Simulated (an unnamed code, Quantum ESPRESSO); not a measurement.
# Charging Hf(0001), 4 layers, part 2 of 6

How does the Fermi level of Hf(0001), 4 layers move as charge is added against a counter-electrode?

Quantum ESPRESSO 7.5; plane-wave DFT, PBE, GBRV ultrasoft pseudopotentials; geometry by the unnamed code with PAW datasets.

So far. Step 2 (Geometry from the unnamed code): The relaxation lowers the energy by 15 meV an atom. Held were the atoms numbered 1 and 2; the forces quoted are those on the free ones.

### 3. Self-consistent run: charge -0.0266 e

ESM with bc3 puts vacuum below and a metal electrode at the cell's upper end, z = c/2, which holds the counter charge and sets the zero of potential. tot_charge counts missing electrons, so a negative value adds electrons. The energies and forces that the log prints for charged cells are not used here.

Level of this step: plane-wave DFT, PBE, GBRV ultrasoft pseudopotentials (Quantum ESPRESSO 7.5).

Input file q0.in:

```
&control
  prefix = 'q0'
  outdir = './out'
  pseudo_dir = './pseudo'
  calculation = 'scf'
  tprnfor = .true.
/
&system
  ibrav = 0
  nat = 4
  ntyp = 1
  ecutwfc = 40
  ecutrho = 200
  occupations = 'smearing'
  smearing = 'mv'
  degauss = 0.02
  assume_isolated = 'esm'
  esm_bc = 'bc3'
  tot_charge = -0.0266
/
&electrons
  conv_thr = 1e-08
  mixing_beta = 0.4
  electron_maxstep = 120
  mixing_mode = 'local-TF'
/
ATOMIC_SPECIES
  Hf  178.4900  hf_pbe_v1.uspp.F.UPF
CELL_PARAMETERS angstrom
  3.19999999999411 0.00000000000000 0.00000000000000
  1.59999999999705 2.77128129210510 0.00000000000000
  0.00000000000000 0.00000000000000 22.59360000000000
ATOMIC_POSITIONS crystal
  Hf  0.666666666667 0.666666666667 -0.056440059061
  Hf  0.000000000000 0.000000000000 0.055591666739
  Hf  0.666666666667 0.666666666667 0.172429116563
  Hf  -0.000000000000 -0.000000000000 0.277741666596
K_POINTS automatic
  12 12 1 0 0 0
```

Started as:

```bash
$ OMP_NUM_THREADS=1 mpirun -n 4 pw.x -nk 4 -in q0.in > q0.out
```

Log:

```text
Program PWSCF v.7.5 starts
[citation notice left out]

     Parallel version (MPI & OpenMP), running on       4 processor cores
     Number of MPI processes:                 4
     Threads/MPI process:                     1

     MPI processes distributed on     1 nodes
[...]
Current dimensions of program PWSCF are:
     Max number of different atomic species (ntypx) = 10
     Max number of k-points (npk) =  40000
     Max angular momentum in pseudopotentials (lmaxx) =  4
     Message from routine setup:
     using ibrav=0 with symmetry is DISCOURAGED, use correct ibrav instead

     K-points division:     npool     =       4
     Subspace diagonalization in iterative solution of the eigenvalue problem:
     a serial algorithm will be used

     G-vector sticks info
     --------------------
     sticks:   dense  smooth     PW     G-vecs:    dense   smooth      PW
     Sum         499     409    121                64627    46095    8161

     Using Slab Decomposition

     bravais-lattice index     =            0
     lattice parameter (alat)  =       6.0471  a.u.
     unit-cell volume          =    1352.1119 (a.u.)^3
     number of atoms/cell      =            4
     number of atomic types    =            1
     number of electrons       =        48.03
     number of Kohn-Sham states=           29
     kinetic-energy cutoff     =      40.0000  Ry
     charge density cutoff     =     200.0000  Ry
     scf convergence threshold =      1.0E-08
     mixing beta               =       0.4000
     number of iterations used =            8  local-TF  mixing
     Exchange-correlation= SLA  PW   PBE  PBE
                           (   1   4   3   4   0   0   0)

     Effective Screening Medium Method
     =================================
     Boundary Conditions: Vacuum-Slab-Metal
     total charge in unit cell        =  -0.0266
     grid points for fit at edges     =        4

     celldm(1)=   6.047124  celldm(2)=   0.000000  celldm(3)=   0.000000
     celldm(4)=   0.000000  celldm(5)=   0.000000  celldm(6)=   0.000000

     crystal axes: (cart. coord. in units of alat)
               a(1) = (   1.000000   0.000000   0.000000 )
               a(2) = (   0.500000   0.866025   0.000000 )
               a(3) = (   0.000000   0.000000   7.060500 )

     reciprocal axes: (cart. coord. in units 2 pi/alat)
               b(1) = (  1.000000 -0.577350  0.000000 )
               b(2) = (  0.000000  1.154701  0.000000 )
               b(3) = (  0.000000  0.000000  0.141633 )

     PseudoPot. # 1 for Hf read from file:
     ./pseudo/hf_pbe_v1.uspp.F.UPF
     Pseudo is Ultrasoft + core correction, Zval = 12.0
     Generated by new atomic code, or converted to UPF format
     Using radial grid of  921 points,  8 beta functions with:
                l(1) =   0
                l(2) =   0
                l(3) =   0
                l(4) =   1
                l(5) =   1
                l(6) =   2
                l(7) =   2
                l(8) =   3
     Q(r) pseudized with  6 coefficients,  rinner =    1.200   1.200   1.200
                                                       1.200   1.200   1.200
                                                       1.200

     atomic species   valence    mass     pseudopotential
     Hf               12.00   178.49000     Hf( 1.00)

      6 Sym. Ops. (no inversion) found

   Cartesian axes

     site n.     atom                  positions (alat units)
         1        Hf     tau(   1) = (   1.0000000   0.5773503  -0.3984950  )
         2        Hf     tau(   2) = (   0.0000000   0.0000000   0.3925050  )
         3        Hf     tau(   3) = (   1.0000000   0.5773503   1.2174358  )
         4        Hf     tau(   4) = (   0.0000000   0.0000000   1.9609950  )

     number of k points=    19  Marzari-Vanderbilt smearing, width (Ry)=  0.0200
                       cart. coord. in units 2pi/alat
        k(    1) = (   0.0000000   0.0000000   0.0000000), wk =   0.0138889
        k(    2) = (   0.0000000   0.0962250   0.0000000), wk =   0.0833333
        k(    3) = (   0.0000000   0.1924501   0.0000000), wk =   0.0833333
        k(    4) = (   0.0000000   0.2886751   0.0000000), wk =   0.0833333
        k(    5) = (   0.0000000   0.3849002   0.0000000), wk =   0.0833333
        k(    6) = (   0.0000000   0.4811252   0.0000000), wk =   0.0833333
        k(    7) = (   0.0000000  -0.5773503   0.0000000), wk =   0.0416667
        k(    8) = (   0.0833333   0.1443376   0.0000000), wk =   0.0833333
        k(    9) = (   0.0833333   0.2405626   0.0000000), wk =   0.1666667
        k(   10) = (   0.0833333   0.3367877   0.0000000), wk =   0.1666667
[...]
k(   19) = (   0.3333333  -0.5773503   0.0000000), wk =   0.0277778

     Dense  grid:    64627 G-vectors     FFT dimensions: (  27,  27, 200)

     Smooth grid:    46095 G-vectors     FFT dimensions: (  25,  25, 180)

     Check: negative core charge=   -0.000019

     Initial potential from superposition of free atoms

     starting charge      40.0000, renormalised to      48.0266

     negative rho (up, down):  5.127E-01 0.000E+00
     Starting wfcs are   52 randomized atomic wfcs

     Self-consistent Calculation

     iteration #  1     ecut=    40.00 Ry     beta= 0.40
     Davidson diagonalization with overlap
     ethr =  1.00E-02,  avg # of iterations =  3.5

     negative rho (up, down):  5.080E-01 0.000E+00

     total energy              =    -638.10384012 Ry
     estimated scf accuracy    <      17.02800174 Ry

     iteration #  2     ecut=    40.00 Ry     beta= 0.40
[...]
negative rho (up, down):  5.153E-01 0.000E+00

[...]
total energy              =    -637.74430080 Ry
     estimated scf accuracy    <      11.72018956 Ry

     iteration #  3     ecut=    40.00 Ry     beta= 0.40
[...]
negative rho (up, down):  6.431E-01 0.000E+00

[...]
total energy              =    -633.91963659 Ry
     estimated scf accuracy    <       8.76083505 Ry

     iteration #  4     ecut=    40.00 Ry     beta= 0.40
[...]
c_bands:  2 eigenvalues not converged
     c_bands:  2 eigenvalues not converged
[...]
negative rho (up, down):  6.712E-01 0.000E+00

[...]
estimated scf accuracy    <       6.69462485 Ry

     iteration #  7     ecut=    40.00 Ry     beta= 0.40
[...]
negative rho (up, down):  6.609E-01 0.000E+00

[...]
total energy              =    -637.22937645 Ry
     estimated scf accuracy    <       8.23133161 Ry

     iteration #  8     ecut=    40.00 Ry     beta= 0.40
[...]
negative rho (up, down):  6.255E-01 0.000E+00

[...]
total energy              =    -637.08357048 Ry
     estimated scf accuracy    <       7.44097940 Ry

     iteration #  9     ecut=    40.00 Ry     beta= 0.40
[...]
negative rho (up, down):  5.985E-01 0.000E+00

[...]
total energy              =    -636.41926057 Ry
     estimated scf accuracy    <       2.77423817 Ry

     iteration # 10     ecut=    40.00 Ry     beta= 0.40
[...]
negative rho (up, down):  5.849E-01 0.000E+00

[...]
total energy              =    -636.73496845 Ry
     estimated scf accuracy    <       2.11995353 Ry

     iteration # 11     ecut=    40.00 Ry     beta= 0.40
[...]
negative rho (up, down):  6.125E-01 0.000E+00

[...]
total energy              =    -636.87753464 Ry
     estimated scf accuracy    <       1.98714445 Ry

     iteration # 12     ecut=    40.00 Ry     beta= 0.40
[...]
negative rho (up, down):  6.792E-01 0.000E+00

[...]
total energy              =    -636.65388740 Ry
     estimated scf accuracy    <       3.81599603 Ry

[... 35 further iterations ...]
     iteration # 48     ecut=    40.00 Ry     beta= 0.40
[...]
negative rho (up, down):  4.439E-01 0.000E+00

[...]
total energy              =    -635.73053472 Ry
     estimated scf accuracy    <       0.00001020 Ry

     iteration # 49     ecut=    40.00 Ry     beta= 0.40
[...]
negative rho (up, down):  4.438E-01 0.000E+00

[...]
total energy              =    -635.73051613 Ry
     estimated scf accuracy    <       0.00001447 Ry

     iteration # 50     ecut=    40.00 Ry     beta= 0.40
[...]
negative rho (up, down):  4.438E-01 0.000E+00

[...]
total energy              =    -635.73074679 Ry
     estimated scf accuracy    <       0.00000409 Ry

     iteration # 51     ecut=    40.00 Ry     beta= 0.40
[...]
negative rho (up, down):  4.438E-01 0.000E+00

[...]
total energy              =    -635.73063050 Ry
     estimated scf accuracy    <       0.00000100 Ry

     iteration # 52     ecut=    40.00 Ry     beta= 0.40
[...]
negative rho (up, down):  4.438E-01 0.000E+00

[...]
total energy              =    -635.73077839 Ry
     estimated scf accuracy    <       0.00000018 Ry

     iteration # 53     ecut=    40.00 Ry     beta= 0.40
[...]
c_bands:  1 eigenvalues not converged
[...]
negative rho (up, down):  4.438E-01 0.000E+00

[...]
total energy              =    -635.73078992 Ry
     estimated scf accuracy    <       0.00000002 Ry

     iteration # 54     ecut=    40.00 Ry     beta= 0.40
[...]
c_bands:  3 eigenvalues not converged
     c_bands:  1 eigenvalues not converged
[...]
negative rho (up, down):  4.438E-01 0.000E+00

[...]
total energy              =    -635.73073889 Ry
     estimated scf accuracy    <       0.00000001 Ry

     iteration # 55     ecut=    40.00 Ry     beta= 0.40
[...]
negative rho (up, down):  4.438E-01 0.000E+00

[...]
total energy              =    -635.73071831 Ry
     estimated scf accuracy    <       0.00000001 Ry

     iteration # 56     ecut=    40.00 Ry     beta= 0.40
[...]
negative rho (up, down):  4.438E-01 0.000E+00

[...]
total energy              =    -635.73071749 Ry
     estimated scf accuracy    <       0.00000004 Ry

     iteration # 57     ecut=    40.00 Ry     beta= 0.40
[...]
negative rho (up, down):  4.438E-01 0.000E+00

[...]
End of self-consistent calculation

          k = 0.0000 0.0000 0.0000 (  5713 PWs)   bands (ev):

   -65.2560 -65.1184 -64.8497 -64.7265 -34.0901 -34.0115 -33.5713 -33.5713
   -33.5480 -33.4629 -33.4629 -33.2236 -33.2162 -33.2162 -33.1029 -33.1029
    -9.9111  -8.9638  -7.6730  -6.8565  -3.3345  -3.0612  -2.6553  -2.3023
    -1.9333  -1.9316  -1.8329  -1.8173  -1.5593

          k = 0.0000 0.0962 0.0000 (  5723 PWs)   bands (ev):

   -65.2536 -65.1159 -64.8473 -64.7243 -34.0796 -34.0036 -33.6198 -33.5804
   -33.5500 -33.4943 -33.4726 -33.2605 -33.2253 -33.2141 -33.1372 -33.1106
    -9.7064  -8.7639  -7.4728  -6.6458  -3.3977  -3.1047  -2.8110  -2.4199
    -2.1272  -2.1094  -1.7837  -1.7760  -1.5353

          k = 0.0000 0.1925 0.0000 (  5749 PWs)   bands (ev):

   -65.2472 -65.1091 -64.8408 -64.7184 -34.0522 -33.9828 -33.7271 -33.6354
   -33.6053 -33.5212 -33.4991 -33.3563 -33.2501 -33.2264 -33.2146 -33.1315
    -9.1255  -8.2062  -6.9278  -6.0740  -3.6688  -3.3737  -3.1762  -2.7680
    -2.6283  -2.3607  -1.9764  -1.7098  -1.4107

          k = 0.0000 0.2887 0.0000 (  5753 PWs)   bands (ev):

   -65.2384 -65.0999 -64.8319 -64.7102 -34.0200 -33.9580 -33.8639 -33.7733
   -33.6389 -33.5527 -33.5349 -33.4710 -33.3231 -33.2835 -33.2292 -33.1599
    -8.2723  -7.4315  -6.2507  -5.4076  -4.0676  -3.7794  -3.6047  -3.1994
    -3.0264  -2.4179  -2.1174  -1.8763  -1.3137

          k = 0.0000 0.3849 0.0000 (  5778 PWs)   bands (ev):

   -65.2295 -65.0907 -64.8230 -64.7021 -34.0187 -33.9791 -33.9545 -33.8912
   -33.6723 -33.6304 -33.5704 -33.5456 -33.3835 -33.3165 -33.2513 -33.1884
    -7.3386  -6.7075  -5.8595  -5.2270  -4.3998  -4.0495  -3.9222  -3.1006
    -2.9851  -2.4189  -2.1155  -1.8944  -1.5498

          k = 0.0000 0.4811 0.0000 (  5780 PWs)   bands (ev):

   -65.2230 -65.0839 -64.8165 -64.6961 -34.1022 -34.0261 -33.9866 -33.9184
   -33.6964 -33.6935 -33.5961 -33.5814 -33.4031 -33.3403 -33.2743 -33.2091
    -6.6118  -6.2949  -5.8355  -5.4622  -4.6387  -4.2393  -3.9672  -2.9005
    -2.6609  -2.0272  -1.8737  -1.7494  -1.6679

[...]
the Fermi energy is    -3.0185 ev

!    total energy              =    -635.73070609 Ry
     estimated scf accuracy    <          9.9E-10 Ry
     smearing contrib. (-TS)   =      -0.00247572 Ry
     internal energy E=F+TS    =    -635.72823037 Ry

     The total energy is F=E-TS. E is the sum of the following terms:
     one-electron contribution =  -24635.10712497 Ry
     hartree contribution      =   12303.24715702 Ry
     xc contribution           =    -302.65789193 Ry
     ewald contribution        =   11998.78962950 Ry

     convergence has been achieved in  57 iterations

     negative rho (up, down):  4.438E-01 0.000E+00

     Forces acting on atoms (cartesian axes, Ry/au):

     atom    1 type  1   force =     0.00000000    0.00000000    0.02575046
     atom    2 type  1   force =     0.00000000    0.00000000   -0.02766889
     atom    3 type  1   force =     0.00000000    0.00000000    0.00097297
     atom    4 type  1   force =     0.00000000    0.00000000   -0.00030209

     Total force =     0.037811     Total SCF correction =     0.000194

[...]
=------------------------------------------------------------------------------=
   JOB DONE.
=------------------------------------------------------------------------------=
[...]
```

Numbers from this step:

| Item | Value |
| --- | --- |
| Fermi energy | -3.018 eV |
| slope of the potential below | -0.007546 eV/Å |
| vacuum line at the lower end of the cell, over the Fermi level | 4.513 eV |
| slope of the potential above | -0.5246 eV/Å |
| vacuum line at the upper end of the cell, over the Fermi level | 3.023 eV |

Electrostatic potential energy of an electron; zero at the Fermi level. Potential energy, planar mean against z:

```csv
z (Å),"potential energy, planar mean (eV)"
-11.0,4.51
-10.5,4.51
-10.0,4.51
-9.5,4.50
-9.0,4.50
-8.5,4.50
-8.0,4.49
-7.5,4.49
-7.0,4.49
-6.5,4.48
-6.0,4.48
-5.5,4.47
-5.0,4.45
-4.5,4.40
-4.0,4.27
-3.5,3.92
-3.0,2.93
-2.5,0.312
-2.0,-5.28
-1.5,-7.73
-1.0,-7.49
-0.5,-4.19
0.0,-0.436
0.5,-4.34
1.0,-7.32
1.5,-7.43
2.0,-4.58
2.5,-0.181
3.0,-2.82
3.5,-7.35
4.0,-7.10
4.5,-5.90
5.0,-1.62
5.5,-4.30
6.0,-7.42
6.5,-7.68
7.0,-5.26
7.5,0.343
8.0,2.94
8.5,3.81
9.0,3.99
9.5,3.89
10.0,3.69
10.5,3.44
11.0,3.18
```

The run needed 57 iterations to bring the estimated error under 1e-08 Ry.

Inside the slab this potential holds the local part of the pseudopotentials, which can be repulsive at the nuclei; only its value in the vacuum has a meaning of its own.

Gauss's law asks for a slope of 180.95 q/A = -0.543 eV/Å in the gap; the run gives -0.525.

(Continued in part 3 of 6.)

[Logs are printed without paths, hosts, clocks, repeated set-up lines and the standing remarks that a program may print on its own settings, such as how far it seeks lower states.]

[Hosts, paths, dates, database ids (printed as entryN), source tags and the programs' standing remarks are cut or masked in the printed files.]

[Maps of the electrostatic potential energy from the unnamed code leave out the sawtooth potential of an applied field or a dipole correction, so their vacuum need not be flat; planar profiles and work functions include it.]
